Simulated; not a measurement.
# (PbS)1(AgBr)3 [001] superlattice, started as rocksalt type: phonon inputs changed, part 2 of 2

Which inputs matter for the phonons of (PbS)1(AgBr)3 [001] superlattice, started as rocksalt type, and which break the run?

DFT LDA, scalar-relativistic, plane waves, PAW.

So far. Step 2 (Linear response at the zone centre): Before it was imposed, the acoustic sum rule was missed by 5.7e-5 eV/Å². Small misses are needed for a sound result but don't prove that mesh and cutoff are converged. The lowest optical mode is real, 12.1 cm⁻¹.

The structure was built from a prototype and need not be the compound's stable phase.

### 4. Test: a typed displacement of 0.0005 Å

The change under test: a typed displacement of 0.0005 Å. A short step drowns in force noise and a long one picks up anharmonic terms. Against the base run the input also has finite displacements, to which this key belongs, in place of linear response, in the unit cell.

File input.yaml:

```yaml
crystal:
  lattice:
    - [2.8442231338, 2.8442231338, 0.0]
    - [-2.8442231338, 2.8442231338, 0.0]
    - [0.0, 0.0, 11.2082140697]
  atoms:
    - { symbol: Ag, position: [0.5, 0.5, 0.2295367755] }
    - { symbol: Ag, position: [0.0, 0.0, 0.5] }
    - { symbol: Ag, position: [0.5, 0.5, 0.7704632245] }
    - { symbol: Br, position: [1.0, 0.0, 0.2649150142] }
    - { symbol: Br, position: [0.5, 0.5, 0.5] }
    - { symbol: Br, position: [1.0, 0.0, 0.7350849858] }
    - { symbol: Pb, position: [0.0, 0.0, 0.0] }
    - { symbol: S, position: [0.5, 0.5, 0.0] }
kpoints:
  mp_grid: { grid: [8, 8, 4] }
hamiltonian:
  xc: lda
scf:
  occupations: { method: methfessel_paxton, width: 0.15 }
output:
  eigenvalues: true
phonons:
  method: fd
  supercell: [1, 1, 1]
  amplitude: 0.0005
```

Run with:

```console
$ dft run input.yaml --threads 8 --pin off --max-ram 14336MiB --backend cpu --events-out ev --progress --plain --runs-dir out
```

Numbers of over 12 decimals in the logs are rounded to 6 here.

Log:

```text
[...]
Crystal: 8 atoms, lattice volume = 181.340 Å³
Basis set: ecut = 420 eV, 3541 PW (Γ)
Bands: 59, of which v1, the nominal top of the filled ones, is band 49 counted from 1 (48 counted from 0)
Symmetry: 16 space group operations
k-points: 45 of 256
[...]
SCF iter   1: F=—  HF=-42930.325213 eV  |F-HF|=—  |Δ(HF+E_count)|=         —  Δρ=8.70e-3  dr2=1.28e-1  ethr=1.77e-3  ⟨swp⟩=8.0  Hψ=11137  notcnv=0  defer=1
[...]
SCF iter  12: F=-42930.291046 eV  HF=-42930.291046 eV  |F-HF|=0.00e0  |Δ(HF+E_count)|=  7.28e-12  S|Δr|=    0.00e0  Δρ=3.14e-8  dr2=1.41e-12  ethr=1.00e-12  ⟨swp⟩=12.1  Hψ=15028  notcnv=0
SCF 1 converged in 12 iterations: F = -42930.291046 eV  dr2 = 1.41e-12
[...]
Symmetry: 2 space group operations
k-points: 78 of 256 (time reversal used)
[...]
iter 1 solved again at ethr=9.65e-10 eV; its pass at ethr=3.10e-3 eV (dr2=9.46e-7 eV) is discarded
[...]
SCF iter   7: F=-42930.291046 eV  HF=-42930.291046 eV  |F-HF|=7.28e-12  |Δ(HF+E_count)|=  1.46e-11  S|Δr|=    0.00e0  Δρ=9.03e-9  dr2=1.51e-13  ethr=1.00e-12  ⟨swp⟩=4.1  Hψ=19607  notcnv=0
SCF 2 converged in 7 iterations: F = -42930.291046 eV  dr2 = 1.51e-13
[...]
SCF iter   7: F=-42930.291046 eV  HF=-42930.291046 eV  |F-HF|=7.28e-12  |Δ(HF+E_count)|=  7.28e-12  S|Δr|=    0.00e0  Δρ=6.60e-9  dr2=9.07e-14  ethr=1.00e-12  ⟨swp⟩=4.3  Hψ=19493  notcnv=0
SCF 3 converged in 7 iterations: F = -42930.291046 eV  dr2 = 9.07e-14
[...]
SCF iter   7: F=-42930.291046 eV  HF=-42930.291046 eV  |F-HF|=0.00e0  |Δ(HF+E_count)|=  7.28e-12  S|Δr|=    0.00e0  Δρ=5.95e-9  dr2=6.07e-14  ethr=1.00e-12  ⟨swp⟩=5.1  Hψ=17296  notcnv=0
SCF 4 converged in 7 iterations: F = -42930.291046 eV  dr2 = 6.07e-14
[...]
SCF iter   7: F=-42930.291046 eV  HF=-42930.291046 eV  |F-HF|=0.00e0  |Δ(HF+E_count)|=    0.00e0  S|Δr|=    0.00e0  Δρ=3.33e-9  dr2=2.56e-14  ethr=1.00e-12  ⟨swp⟩=5.0  Hψ=15745  notcnv=0
SCF 5 converged in 7 iterations: F = -42930.291046 eV  dr2 = 2.56e-14
[...]
SCF iter   7: F=-42930.291046 eV  HF=-42930.291046 eV  |F-HF|=7.28e-12  |Δ(HF+E_count)|=    0.00e0  S|Δr|=    0.00e0  Δρ=6.14e-9  dr2=7.60e-14  ethr=1.00e-12  ⟨swp⟩=5.1  Hψ=17549  notcnv=0
SCF 6 converged in 7 iterations: F = -42930.291046 eV  dr2 = 7.60e-14
[...]
SCF iter   4: F=-42930.291046 eV  HF=-42930.291046 eV  |F-HF|=0.00e0  |Δ(HF+E_count)|=  7.28e-12  S|Δr|=    0.00e0  Δρ=2.07e-9  dr2=8.69e-15  ethr=1.00e-12  ⟨swp⟩=4.9  Hψ=15185  notcnv=0
SCF 7 converged in 4 iterations: F = -42930.291046 eV  dr2 = 8.69e-15
[...]
SCF iter   7: F=-42930.291046 eV  HF=-42930.291046 eV  |F-HF|=7.28e-12  |Δ(HF+E_count)|=  1.46e-11  S|Δr|=    0.00e0  Δρ=1.05e-8  dr2=1.94e-13  ethr=1.00e-12  ⟨swp⟩=4.1  Hψ=20001  notcnv=0
SCF 8 converged in 7 iterations: F = -42930.291046 eV  dr2 = 1.94e-13
[...]
SCF iter   4: F=-42930.291046 eV  HF=-42930.291046 eV  |F-HF|=0.00e0  |Δ(HF+E_count)|=  7.28e-12  S|Δr|=    0.00e0  Δρ=2.49e-9  dr2=9.71e-15  ethr=1.00e-12  ⟨swp⟩=5.0  Hψ=15373  notcnv=0
SCF 9 converged in 4 iterations: F = -42930.291046 eV  dr2 = 9.71e-15
SCF converged after 12 iterations
[...]
Free energy (F): -42930.291046 eV
[...]
Internal energy: -42930.291028 eV  (E = F + TS)
E sigma→0 (E₀):  -42930.291042 eV
Entropy (-TS):   -0.000018 eV (-0.002 meV/atom)
Fermi energy:    9.616712 eV
[...]
--- Forces (eV/Å), atoms counted from 1 ---
  atom   1  Ag    -0.00000000     0.00000000    -0.00018382
  atom   2  Ag     0.00000000     0.00000000     0.00000000
  atom   3  Ag    -0.00000000     0.00000000     0.00018382
  atom   4  Br     0.00000000    -0.00000000    -0.00026204
  atom   5  Br    -0.00000000     0.00000000     0.00000000
  atom   6  Br     0.00000000    -0.00000000     0.00026204
  atom   7  Pb     0.00000000     0.00000000     0.00000000
  atom   8  S     -0.00000000    -0.00000000     0.00000000
  max |Σ_I F_I| component: 8.13e-19 eV/Å
--- Band table (eV; the first three rows and the last of 45) ---
  k-point 0: bands = [... 45 lower, 7.1721, 7.1721, 7.1812, 7.4875, 9.5265, 11.6435, 11.8854, 12.7672, ... 6 higher]
  k-point 1: bands = [... 45 lower, 6.9997, 7.2147, 7.2147, 7.4594, 9.8790, 10.9292, 11.7381, 13.3246, ... 6 higher]
  k-point 2: bands = [... 45 lower, 6.8824, 7.2487, 7.2487, 7.4419, 10.5939, 10.6352, 10.8700, 13.9658, ... 6 higher]
  k-point 44: bands = [... 45 lower, 6.6710, 6.7842, 6.8892, 7.2709, 10.7330, 11.0950, 11.2342, 14.2207, ... 6 higher]
--- Phonons: 8 displaced members + reference (amplitude 0.0005 Å, Σ member SCF iterations 50) ---
  symmetry images taken by strict's conditions (phonons.symmetry_images: auto; settled by no image being taken that strict refuses)
  ASR residual: 2.350e-3 → 0.000e0 eV/Å²; symmetrization residual: 1.835e-4 eV/Å²
  largest component of a force at the reference: 2.6e-4 eV/Å
[...]
density of states and harmonic sums: on the 15×15×6 q-mesh, interpolated from the force constants of a 1×1×1 supercell (no non-analytic term)
  largest difference from the sums on the solved wave vectors: F 5.22e-1 eV, S 7.80e-4 and C_V 2.58e-4 eV/K
  zero-point energy: 0.115648 eV/cell   skipped modes (ω ≤ 0): 3   left out of the sums: 9.26e-5 of the cell's modes: C_V's classical limit lies that fraction below 3 k_B per atom; for a crystal, a wire or a layer, F and S can be off by more, and a phonons.interpolated_qmesh denser along its periods is the remedy for the sampling
```

It took 32 s on 8 threads of Intel Xeon 6975P-C (Granite Rapids), shared host; peak memory 1.2 GiB; 4.1 min of CPU time.

Numbers from this step:

```
sum-rule residual before enforcement : 0.002350 eV/Å²
```

Patterns of degenerate modes are one choice out of their space. The modes at Γ (shares of kinetic energy by element, %):

| mode | frequency (cm⁻¹) | symmetry | Ag % | Br % | Pb % | S % |
| --- | --- | --- | --- | --- | --- | --- |
| 1 | 0.0 | acoustic | 40 | 30 | 26 | 4 |
| 2 | 0.0 | acoustic | 40 | 30 | 26 | 4 |
| 3 | 0.0 | acoustic | 40 | 30 | 26 | 4 |
| 4 | 12.1 | A2u | 65 | 28 | 3 | 3 |
| 5 | 19.7 | Eu | 29 | 8 | 55 | 8 |
| 6 | 19.7 | Eu | 29 | 8 | 55 | 8 |
| 7 | 28.5 | Eg | 72 | 28 | 0 | 0 |
| 8 | 28.5 | Eg | 72 | 28 | 0 | 0 |
| 9 | 29.7 | Eu | 74 | 20 | 6 | 1 |
| 10 | 29.7 | Eu | 74 | 20 | 6 | 1 |
| 11 | 63.8 | A2u | 6 | 57 | 37 | 0 |
| 12 | 67.6 | Eu | 37 | 56 | 3 | 5 |
| 13 | 67.6 | Eu | 37 | 56 | 3 | 5 |
| 14 | 78.0 | A1g | 100 | 0 | 0 | 0 |
| 15 | 81.4 | Eg | 28 | 72 | 0 | 0 |
| 16 | 81.4 | Eg | 28 | 72 | 0 | 0 |
| 17 | 101.1 | Eu | 17 | 79 | 0 | 3 |
| 18 | 101.1 | Eu | 17 | 79 | 0 | 3 |
| 19 | 110.3 | A2u | 51 | 19 | 29 | 0 |
| 20 | 127.7 | Eu | 3 | 7 | 10 | 80 |
| 21 | 127.7 | Eu | 3 | 7 | 10 | 80 |
| 22 | 152.6 | A1g | 0 | 100 | 0 | 0 |
| 23 | 167.4 | A2u | 29 | 62 | 5 | 3 |
| 24 | 207.7 | A2u | 8 | 3 | 0 | 89 |

With finite displacements and a typed displacement of 0.0005 Å in place of linear response, the modes at Γ move by less than 0.1 cm⁻¹.

### 5. Outcome

```yaml
highest_optical_mode_at_the_zone_centre_no_lo_to_term_base: 208 cm⁻¹
lowest_optical_zone_centre_mode_base: 12.1 cm⁻¹
highest_optical_mode_at_the_zone_centre_no_lo_to_term_a_typed_displacement_of_0p0005_a: 208 cm⁻¹
lowest_optical_zone_centre_mode_a_typed_displacement_of_0p0005_a: 12.1 cm⁻¹
```

**Reading.** With a key typed from memory the run was refused at the start: a misspelt key. With finite displacements and a typed displacement of 0.0005 Å in place of linear response, the modes at Γ move by less than 0.1 cm⁻¹. With no gap, or one that is small against the smearing, the frequencies hang on the k mesh and the smearing, most of all near Kohn anomalies. A semilocal functional can close a gap that the real compound would have, so the metallic treatment may be an artefact of the level. An optical mode within 15 cm⁻¹ of zero is at the mercy of small errors in the force constants, and even its sign is uncertain. Spin-orbit coupling is left out, which can matter for the heavy elements here. The starting cell was built on a prototype and not taken from a measurement, so the phase need not exist. These are harmonic frequencies at zero temperature: anharmonic shifts, linewidths and thermal expansion are left out.

[Logs are printed without paths, hosts, clocks, repeated set-up lines and the standing remarks that a program may print on its own settings, such as how far it seeks lower states.]

[Hosts, paths, dates, database ids (printed as entryN), source tags and the programs' standing remarks are cut or masked in the printed files.]
